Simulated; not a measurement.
**RbVS3 (model cell, started as cubic perovskite with V in the octahedra): phonon inputs changed**

Aim: a phonon run on RbVS3 (model cell, started as cubic perovskite with V in the octahedra) at the usual settings, then tests of other inputs against it.

Method: DFT PBEsol, scalar-relativistic, plane waves, PAW; PAW set soft_1.

The structure was built from a prototype and need not be the compound's stable phase.

## Step 1: Set-up

Symmetry: Pm-3m, No. 221, cubic system. Conventional cell: a = 4.643 Å, b = 4.643 Å, c = 4.643 Å, α = 90.00°, β = 90.00°, γ = 90.00°. Rb has 12 S at 3.28 Å nearest. Nearest to V lie 6 S at 2.32 Å. Nearest to S lie 2 V at 2.32 Å and 4 Rb at 3.28 Å. Farther neighbours and most contacts between anions are not listed.

## Step 2: Zone-centre response

The cell comes from relaxations at this level that are not shown. The zone centre comes first: it holds the modes that light can see, as far as symmetry allows. No field response is asked, since the mesh shows no gap.

input.yaml

```yaml
crystal:
  lattice:
    - [4.6426622666, 0.0, 0.0]
    - [0.0, 4.6426622666, 0.0]
    - [0.0, 0.0, 4.6426622666]
  atoms:
    - { symbol: Rb, position: [0.0, 0.0, 0.0] }
    - { symbol: V, position: [0.5, 0.5, 0.5] }
    - { symbol: S, position: [0.5, 0.5, 0.0] }
    - { symbol: S, position: [0.5, 0.0, 0.5] }
    - { symbol: S, position: [0.0, 0.5, 0.5] }
kpoints:
  mp_grid: { grid: [8, 8, 8] }
hamiltonian:
  xc: pbesol
  pseudopotentials: { kind: paw, paw: { folder: soft_1 }, xc_functional: pbe }
scf:
  occupations: { method: methfessel_paxton, width: 0.2 }
output:
  eigenvalues: true
phonons:
  method: dfpt
```

Launch:

```bash
dft run input.yaml --threads 4 --pin off --max-ram 16384MiB --backend cpu --events-out ev --progress --plain --runs-dir out
```

Numbers of over 12 decimals in the logs are rounded to 6 here.

The log of the run:

```text
zone centre: on kpoints.mp_grid the ground state, and the responses unless they are solved on pairs of k-points, stand on 125 of the mesh's 512 k-points, reduced under 8 symmetry operations, with k and −k counted as one. Each operation leaves every solved displacement unchanged or reverses it
Engine: dft, aarch64-unknown-linux-gnu
Pseudopotentials: kind: paw
Pseudopotential: Rb, paw, valence charge 9, recommended cutoff 420 eV (normal), soft_1/Rb.paw
Pseudopotential: V, paw, valence charge 13, recommended cutoff 420 eV (normal), soft_1/V.paw
Pseudopotential: S, paw, valence charge 6, recommended cutoff 420 eV (normal), soft_1/S.paw
Functional definition: PBEsol
  exchange = pbesol_x
  correlation = pbesol_c
Crystal: 5 atoms, lattice volume = 100.069 Å³
Basis set: ecut = 420 eV, 1935 PW (Γ), exchange–correlation on 64×64×64 points (8 copies of the dense FFT grid, shifted against one another)
Bands: 25, of which v1, the nominal top of the filled ones, is band 20 counted from 1 (19 counted from 0)
Symmetry: 48 space group operations
k-points: 125 of 512 (irreducible under 8 space group operations)
Non-local potential: Rb, projectors of the file, l = 0: 3, l = 1: 2, l = 2: 2
Non-local potential: V, projectors of the file, l = 0: 3, l = 1: 2, l = 2: 3, l = 3: 1
Non-local potential: S, projectors of the file, l = 0: 2, l = 1: 2, l = 2: 1
PAW form: soft (Blöchl's): semilocal exchange-correlation on the pseudo side does not see the compensation charge
PAW frozen core: Rb, regenerated for the run's functional, and the local potential with it (the file was generated under x = pbe(κ = 0.804, μ = 0.219515), c = pbe(β = 0.066725))
PAW frozen core: V, regenerated for the run's functional, and the local potential with it (the file was generated under x = pbe(κ = 0.804, μ = 0.219515), c = pbe(β = 0.066725))
PAW frozen core: S, regenerated for the run's functional, and the local potential with it (the file was generated under x = pbe(κ = 0.804, μ = 0.219515), c = pbe(β = 0.066725))
PAW one-centre angular grid: Rb, 110 points (default); XC on 64 Gauss nodes
PAW one-centre angular grid: V, 590 points (default); XC on 64 Gauss nodes
PAW one-centre angular grid: S, 110 points (default); XC on 64 Gauss nodes
Initial density: superposition of atomic densities (chi_scale 0.1, normalization cell, long waves kept (reshape's long-wave potential 0.00 eV rms))
Initial wavefunctions: pseudopotential atomic-orbital guess
Functional: x = pbesol(κ = 0.804, μ = 0.123457), c = pbesol(β = 0.046)
SCF iter   1: F=—  HF=-8761.341514 eV  |F-HF|=—  |Δ(HF+E_count)|=         —  Δρ=3.31e-2  dr2=1.73e0  ethr=3.10e-3  ⟨swp⟩=8.1  Hψ=35108  notcnv=0  defer=14
automatic band count: the SCF goes on with 30 bands, as 25 were too few: the levels above may hold too much charge
preconditioner: auto → Kerker (q_TF=auto, 2.342 Å⁻¹)  [metal: Δε(μ)=0.080 eV  Ē_g=10.390 eV  σ=0.200 eV  W_gap=0.33  n_scr=18 (ndim 8)  ℏωp=20.3 eV  f_vac=0.000  D(μ)=2.51/eV (n_scr^D=18)]
SCF iter   2: F=—  HF=-8761.015862 eV  |F-HF|=—  |Δ(HF+E_count)|=   3.26e-1  S|Δr|=    0.00e0  Δρ=1.94e-2  dr2=6.51e-1  ethr=3.10e-3  ⟨swp⟩=2.3  Hψ=5635  notcnv=0  defer=124
SCF iter   3: F=—  HF=-8760.830588 eV  |F-HF|=—  |Δ(HF+E_count)|=   1.85e-1  S|Δr|=    0.00e0  Δρ=5.28e-3  dr2=4.23e-2  ethr=1.63e-3  ⟨swp⟩=2.8  Hψ=6552  notcnv=0  defer=124
SCF iter   4: F=—  HF=-8760.827516 eV  |F-HF|=—  |Δ(HF+E_count)|=   3.07e-3  S|Δr|=    0.00e0  Δρ=1.95e-3  dr2=7.71e-3  ethr=1.06e-4  ⟨swp⟩=1.4  Hψ=3736  notcnv=0  defer=125
SCF iter   5: F=—  HF=-8760.825675 eV  |F-HF|=—  |Δ(HF+E_count)|=   1.84e-3  S|Δr|=    0.00e0  Δρ=6.73e-4  dr2=6.96e-4  ethr=1.93e-5  ⟨swp⟩=2.1  Hψ=4994  notcnv=0  defer=128
SCF iter   6: F=—  HF=-8760.825599 eV  |F-HF|=—  |Δ(HF+E_count)|=   7.67e-5  S|Δr|=    0.00e0  Δρ=1.04e-4  dr2=1.60e-5  ethr=1.74e-6  ⟨swp⟩=2.2  Hψ=5141  notcnv=0  defer=134
SCF iter   7: F=—  HF=-8760.825600 eV  |F-HF|=—  |Δ(HF+E_count)|=   9.39e-7  S|Δr|=    0.00e0  Δρ=3.17e-5  dr2=2.59e-6  ethr=4.00e-8  ⟨swp⟩=2.2  Hψ=5614  notcnv=0  defer=134
SCF iter   8: F=—  HF=-8760.825599 eV  |F-HF|=—  |Δ(HF+E_count)|=   2.06e-7  S|Δr|=    0.00e0  Δρ=8.40e-6  dr2=1.41e-7  ethr=6.48e-9  ⟨swp⟩=2.3  Hψ=5682  notcnv=0  defer=178
SCF iter   9: F=—  HF=-8760.825600 eV  |F-HF|=—  |Δ(HF+E_count)|=   4.33e-8  S|Δr|=    0.00e0  Δρ=2.84e-6  dr2=1.16e-8  ethr=3.51e-10  ⟨swp⟩=2.9  Hψ=6120  notcnv=0  defer=178
SCF iter  10: F=—  HF=-8760.825600 eV  |F-HF|=—  |Δ(HF+E_count)|=   6.94e-9  S|Δr|=    0.00e0  Δρ=6.95e-7  dr2=5.57e-10  ethr=2.91e-11  ⟨swp⟩=2.0  Hψ=5051  notcnv=0  defer=178
SCF iter  11: F=—  HF=-8760.825600 eV  |F-HF|=—  |Δ(HF+E_count)|=  3.42e-10  S|Δr|=    0.00e0  Δρ=1.47e-7  dr2=2.83e-11  ethr=1.39e-12  ⟨swp⟩=2.0  Hψ=5225  notcnv=0  defer=178
SCF iter  12: F=-8760.825600 eV  HF=-8760.825600 eV  |F-HF|=0.00e0  |Δ(HF+E_count)|=  1.09e-11  S|Δr|=    0.00e0  Δρ=2.56e-8  dr2=8.45e-13  ethr=1.00e-12  ⟨swp⟩=14.9  Hψ=20971  notcnv=0
SCF 1 converged in 12 iterations: F = -8760.825600 eV  dr2 = 8.45e-13
  greatest PAW one-centre occupation: 1.000 electrons in one spin orbital (limit 2), on the V atom at site 1 (counted from 0), in its partial waves of l = 0
DFPT response loops at Γ: preconditioner auto → Kerker (q_TF=auto, 2.342 Å⁻¹) (partly filled bands, converged f_vac=0.000); β = 1.00, the filter's whole step (`scf.mixing.beta` (0.50) is not read by the response loops under this deck's `scf.mixing.preconditioner`; to damp them name `kerker` or `kerker_dos`, under which they read `scf.mixing.beta`, and type it under 1.00, their step now; both keys bind the ground state too); Broyden in place of MSR1
SCF converged after 12 iterations
Stability not checked: this state was not tested for a lower state beside it, because cold or Methfessel-Paxton smearing, or corrected tetrahedra, fill the levels in a way that the test cannot read (fill_not_monotonic; see scf.lower_state_search)
Free energy (F): -8760.825600 eV
Harris-Foulkes:  -8760.825600 eV  (|F-HF|=0.00e0)
Internal energy: -8760.802918 eV  (E = F + TS)
E sigma→0 (E₀):  -8760.819929 eV
Entropy (-TS):   -0.022681 eV (-4.536 meV/atom)
Fermi energy:    7.811124 eV
--- Per-component energies (eV) ---
  E_band       = -282.984239
  E_kinetic    = 794.759312
  E_local      = -2463.805177  (includes V_loc(G=0)·N_el)
  E_nonlocal   = 373.797746
  E_hartree    = 907.805344
  E_xc         = -502.004405
  E_vxc        = -522.795356  (∫ρ·V_xc dr)
  E_paw        = -5448.133335  (= ΣΔE_a)
  E_vpaw       = -280.552452  (= ΣTr[D̂ρ^β])
  E_aug_tail   = 0.001026  (compensation charges beyond the density's cutoff)
  E_ewald      = -2423.682627
  E_core_change = 0.459199  (= ΣΔE_core)
  E_smearing   = -0.022681  (= −TS)
  E_closure    = -0.000000  (closes the sum)
  Σ components = -8760.825600   (vs F -8760.825600, Δ=0.00e0)
--- Band table (eV; the first three rows and the last of 125) ---
  k-point 0: bands = [... 16 lower, 6.6263, 6.9190, 6.9190, 6.9190, 7.7116, 7.7116, 7.7116, 8.2491, ... 6 higher]
  k-point 1: bands = [... 16 lower, 6.4906, 6.9266, 7.0513, 7.1868, 7.1868, 7.9185, 7.9185, 8.2609, ... 6 higher]
  k-point 2: bands = [... 16 lower, 6.2013, 6.2302, 6.9450, 7.2162, 7.2162, 8.2806, 8.4113, 8.4113, ... 6 higher]
  k-point 124: bands = [... 16 lower, 3.8591, 8.1892, 8.1892, 8.1892, 9.0275, 9.0275, 9.0275, 12.8168, ... 6 higher]
--- Phonons (Γ-DFPT): 4 representative perturbations + reference, on 125 of 512 k-points (Σ response iterations 12) ---
  k mesh reduced under 8 symmetry operations, with k and −k counted as one. Each operation leaves every solved displacement unchanged or reverses it
  ASR residual: 3.303e-5 → 0.000e0 eV/Å²; symmetrization residual: 3.280e-6 eV/Å²
  ASR residual per site (eV/Å²): 9.47e-6 4.43e-6 3.30e-5 3.30e-5 3.30e-5
  Γ frequencies (cm⁻¹): -76.42 -76.42 -76.42 0.00 0.00 0.00 126.27 126.27 126.27 147.82 147.82 147.82 303.10 303.10 303.10
  non-analytic LO–TO correction: not included (Born effective charges unavailable; polar crystals: no LO–TO splitting at Γ)
```

It took 39 s on 4 threads of Arm Neoverse V1, shared host; peak memory 1.3 GiB.

Reading the cycles: dr2 is the Hartree energy of the density residual (eV), the measure of convergence; HF is the Harris–Foulkes estimate of the energy, which meets the free energy F at convergence.

This step gave:

```yaml
volume_per_atom: 20.01 Å³
gap_on_the_k_mesh: 0 eV
sum_rule_residual_before_enforcement: 3.30e-5 eV/Å²
point_group: m-3m
highest_optical_mode_at_the_zone_centre_no_lo_to_term: 303.1 cm⁻¹
lowest_optical_zone_centre_mode: -76.42 cm⁻¹
```

Patterns of degenerate modes are one choice out of their space. The modes at Γ (shares of kinetic energy by element, %) (negative means imaginary):

```tsv
mode	frequency (cm⁻¹)	symmetry	Rb %	V %	S %
1	-76.4	T1u	4	74	21
2	-76.4	T1u	4	74	21
3	-76.4	T1u	4	74	21
4	0.0	acoustic	37	22	41
5	0.0	acoustic	37	22	41
6	0.0	acoustic	37	22	41
7	126.3	T1u	59	2	40
8	126.3	T1u	59	2	40
9	126.3	T1u	59	2	40
10	147.8	T2u	0	0	100
11	147.8	T2u	0	0	100
12	147.8	T2u	0	0	100
13	303.1	T1u	0	2	97
14	303.1	T1u	0	2	97
15	303.1	T1u	0	2	97
```

Displacements in mode 3 (-76.4 cm⁻¹), the largest set to 1:
```
Rb1 -0.19  0.00  0.03
V2   1.00  0.02 -0.13
S3  -0.47 -0.01  0.02
S4  -0.47  0.00  0.06
S5  -0.16 -0.01  0.06
```

Displacements in mode 12 (147.8 cm⁻¹), the largest set to 1:
```
Rb1  0.00  0.00  0.00
V2   0.00  0.00  0.00
S3  -1.00  0.29  0.00
S4   1.00  0.00  0.26
S5   0.00 -0.29 -0.26
```

Before it was imposed, the acoustic sum rule was missed by 3.3e-5 eV/Å². Small misses are needed for a sound result but don't prove that mesh and cutoff are converged. The lowest optical mode is imaginary, 76.4i cm⁻¹, so the energy falls along it.

## Step 3: Response at finite wavevector

Stability and thermal properties need the whole zone. Linear response on a 4×4×4 q mesh gives force constants as far as a supercell of that size would.

Changes to input.yaml since step 2:

```diff
@@ -22 +22,8 @@
   method: dfpt
+  qmesh: [4, 4, 4]
+  temperatures: { t_max: 1000, t_step: 50 }
+  qpath:
+    path:
+      - [[0.0, 0.0, 0.0], [0.0, 0.5, 0.0], [0.5, 0.5, 0.0], [0.0, 0.0, 0.0], [0.5, 0.5, 0.5], [0.0, 0.5, 0.0]]
+      - [[0.5, 0.5, 0.5], [0.5, 0.5, 0.0]]
+    npoints: 10
```

The log of the run:

```text
[...]
Crystal: 5 atoms, lattice volume = 100.069 Å³
Basis set: ecut = 420 eV, 1935 PW (Γ), exchange–correlation on 64×64×64 points (8 copies of the dense FFT grid, shifted against one another)
Bands: 25, of which v1, the nominal top of the filled ones, is band 20 counted from 1 (19 counted from 0)
Symmetry: 48 space group operations
k-points: 35 of 512
[...]
SCF iter   1: F=—  HF=-8761.341533 eV  |F-HF|=—  |Δ(HF+E_count)|=         —  Δρ=3.31e-2  dr2=1.73e0  ethr=3.10e-3  ⟨swp⟩=8.6  Hψ=9904  notcnv=0  defer=3
[...]
SCF iter  12: F=-8760.825600 eV  HF=-8760.825600 eV  |F-HF|=1.82e-12  |Δ(HF+E_count)|=  7.28e-12  S|Δr|=    0.00e0  Δρ=2.43e-8  dr2=6.88e-13  ethr=1.00e-12  ⟨swp⟩=14.5  Hψ=5863  notcnv=0
SCF 1 converged in 12 iterations: F = -8760.825600 eV  dr2 = 6.88e-13
[...]
iter 1 solved again at ethr=2.06e-6 eV; its pass at ethr=3.10e-3 eV (dr2=8.24e-4 eV) is discarded
SCF iter   1: F=—  HF=-8760.825599 eV  |F-HF|=—  |Δ(HF+E_count)|=         —  Δρ=3.22e-6  dr2=1.89e-8  ethr=2.06e-6  ⟨swp⟩=3.2  Hψ=6714  notcnv=0
eigensolver tolerance schedule: the retry pair's looser diagonalisation over-reported the residual by 43658.75 of it (diagonalisation noise at an unbounded share of the residual, at the tolerance the schedule requests for it); recorded, not acted on — ethr = c·dr2/N_el stays at c = 1.0e-1
[...]
SCF iter   2: F=—  HF=-8760.825600 eV  |F-HF|=—  |Δ(HF+E_count)|=   7.97e-7  S|Δr|=    0.00e0  Δρ=1.68e-6  dr2=4.78e-9  ethr=4.72e-11  ⟨swp⟩=4.1  Hψ=2717  notcnv=0
[...]
SCF iter   9: F=-8760.825600 eV  HF=-8760.825600 eV  |F-HF|=1.09e-11  |Δ(HF+E_count)|=    0.00e0  S|Δr|=    0.00e0  Δρ=6.56e-8  dr2=8.04e-12  ethr=1.00e-12  ⟨swp⟩=1.8  Hψ=2045  notcnv=0
SCF 2 converged in 9 iterations: F = -8760.825600 eV  dr2 = 8.04e-12
phonons: the bands overlap, so this run is a metal and interpolates without the dipole-dipole term. If the crystal is really an insulator or semiconductor, its LO-TO splitting is missing
NSCF: frozen V_eff on 35 k-points
WARN: eigensolver did not converge (k=8): 1 band(s) unlocked after 2 eigensolves, warm-restarted (20 sweeps on the last) at ethr=1.06e-12 eV (storage-precision floor; scheduled 1.00e-12 eV) (lowest unlocked band 29, counted from 0; max residual 1.09e-2 eV among the unlocked bands, 1.09e-2 eV over every band; other slots of this pass that fall short are told together in one closing line; warning suppressed until the next SCF loop or pass starts)
WARN: eigensolver did not converge in 6 slots of this pass, the one above among them; of largest residual over every band (k=8): 1 band(s) unlocked (lowest unlocked band 29, counted from 0; max residual 1.09e-2 eV among the unlocked bands, 1.09e-2 eV over every band); of lowest unlocked band (k=8): band 29
[...]
DFPT response loops at q = (0, 0, 0) (fractional): preconditioner auto → Kerker (q_TF=auto, 2.342 Å⁻¹) (partly filled bands, converged f_vac=0.000); β = 1.00, the filter's whole step (`scf.mixing.beta` (0.50) is not read by the response loops under this deck's `scf.mixing.preconditioner`; to damp them name `kerker` or `kerker_dos`, under which they read `scf.mixing.beta`, and type it under 1.00, their step now; both keys bind the ground state too); Broyden in place of MSR1
[...]
SCF converged after 12 iterations
[...]
Free energy (F): -8760.825600 eV
[...]
Internal energy: -8760.802918 eV  (E = F + TS)
E sigma→0 (E₀):  -8760.819929 eV
Entropy (-TS):   -0.022681 eV (-4.536 meV/atom)
Fermi energy:    7.811124 eV
[...]
--- Band table (eV; the first three rows and the last of 35) ---
  k-point 0: bands = [... 16 lower, 6.6263, 6.9190, 6.9190, 6.9190, 7.7116, 7.7116, 7.7116, 8.2491, ... 6 higher]
  k-point 1: bands = [... 16 lower, 6.4906, 6.9266, 7.0513, 7.1868, 7.1868, 7.9185, 7.9185, 8.2609, ... 6 higher]
  k-point 2: bands = [... 16 lower, 6.2013, 6.2302, 6.9450, 7.2162, 7.2162, 8.2806, 8.4113, 8.4113, ... 6 higher]
  k-point 34: bands = [... 16 lower, 3.8591, 8.1892, 8.1892, 8.1892, 9.0275, 9.0275, 9.0275, 12.8168, ... 6 higher]
--- Phonons (Γ-DFPT): 4 representative perturbations + reference (Σ response iterations 12) ---
  ASR residual: 2.390e-5 → 0.000e0 eV/Å²; symmetrization residual: 3.229e-6 eV/Å²
  ASR residual per site (eV/Å²): 7.80e-6 1.19e-5 2.39e-5 2.39e-5 2.39e-5
[...]
--- Phonons (arbitrary-q DFPT): 10 irreducible q on the 4×4×4 mesh ---
  q = [0.0000, 0.0000, 0.0000] (star 1, of the zone-centre solve; hermiticity 8.18e-7, symmetrization 1.92e-12): -76.42 -76.42 -76.42 -0.00 -0.00 0.00 126.27 126.27 126.27 147.82 147.82 147.82 303.10 303.10 303.10
  q = [0.0000, 0.0000, 0.2500] (star 6, 9 solved perturbations in 1560 linear systems a pass and spin channel, the states on 200 of 512 k-point pairs; hermiticity 5.22e-7, symmetrization 4.36e-13): -149.34 -73.18 -73.18 55.90 55.90 80.38 124.76 124.76 143.35 146.69 167.38 167.38 296.78 296.78 311.15
[...]
q = [0.0000, 0.2500, -0.5000] (star 12, 15 solved perturbations on 200 of 512 k-point pairs; hermiticity 7.97e-7, symmetrization 1.13e-7): -130.84 -85.85 80.78 81.82 91.32 131.17 148.85 149.72 170.54 187.91 196.39 220.70 250.22 276.96 358.03
[...]
sum rule: each row above includes the acoustic sum rule's correction from the zone centre's row sums; it moved no ω² by more than (0.45 cm⁻¹)²
  mesh force constants: q→R imaginary residual 6.12e-19; ASR residual 2.390e-5 → 0.000e0 eV/Å²; symmetrization residual 1.599e-14 eV/Å²
  interpolated dispersion: 62 rows × 15 modes
  density of states and harmonic sums: on the 16×16×16 q-mesh, interpolated from the force constants of a 4×4×4 supercell (no non-analytic term)
  largest difference from the sums on the solved wave vectors: F 7.69e-2 eV, S 1.03e-4 and C_V 2.80e-5 eV/K
  zero-point energy: 0.138016 eV/cell   skipped modes (ω ≤ 0): 365, of them read as no rigid motion or as one in doubt: 362 (2.167e0 modes/cell left out, lowest -248.34 cm⁻¹)   left out of the sums: 1.44e-1 of the cell's modes: C_V's classical limit lies that fraction below 3 k_B per atom; for a crystal, a wire or a layer, F and S can be off by more, and a phonons.interpolated_qmesh denser along its periods is the remedy for the sampling
```

Elapsed: 15 min, on 4 threads; peak memory 3.1 GiB; 60 min of CPU time.

This step gave:

- sum-rule residual before enforcement: 2.39e-5 eV/Å²
- lowest frequency on the path: -248.3 cm⁻¹
- highest frequency on the path or at a solved wavevector: 416.6 cm⁻¹
- lowest mode on the q mesh (acoustic modes at Γ apart): -248.3 cm⁻¹

Frequencies (cm⁻¹) solved at each irreducible wavevector; negative means imaginary. Frequencies by wavevector, by row:

```tsv
q in reciprocal lattice units	star	mode 1	mode 2	mode 3	mode 4	mode 13	mode 14	mode 15
0 0 0	1	-76.4	-76.4	-76.4	0	303.1	303.1	303.1
0 0 0.25	6	-149.3	-73.2	-73.2	55.9	296.8	296.8	311.1
0 0 -0.5	3	-84.2	-84.2	87.3	87.3	285.1	285.1	338.4
0 0.25 0.25	12	-137.4	-98.3	-75.3	61	286.2	290	332.9
0 0.25 -0.5	12	-130.8	-85.8	80.8	81.8	250.2	277	358
0 -0.5 -0.5	3	-114.4	-95.1	80.2	80.2	238.5	260.5	379.4
0.25 0.25 0.25	8	-81.5	-81.5	-34.4	74.2	283.5	283.5	355.8
0.25 0.25 -0.5	12	-93.4	-66.2	84	88.7	228.3	264.4	380.6
0.25 -0.5 -0.5	6	-167.2	-76.4	85.4	85.4	222.8	240.3	401.7
-0.5 -0.5 -0.5	1	-248.3	-248.3	89.7	89.7	241.3	241.3	416.6
```

Symmetry leaves 10 wavevectors to solve. The lowest mode among them, the acoustic zeros apart, lies at q = (-0.5, -0.5, -0.5) and is imaginary, 248.3i cm⁻¹, so the energy falls along it.

(Continued in part 2 of 2.)

[Logs are printed without paths, hosts, clocks, repeated set-up lines and the standing remarks that a program may print on its own settings, such as how far it seeks lower states.]

[Hosts, paths, dates, database ids (printed as entryN), source tags and the programs' standing remarks are cut or masked in the printed files.]
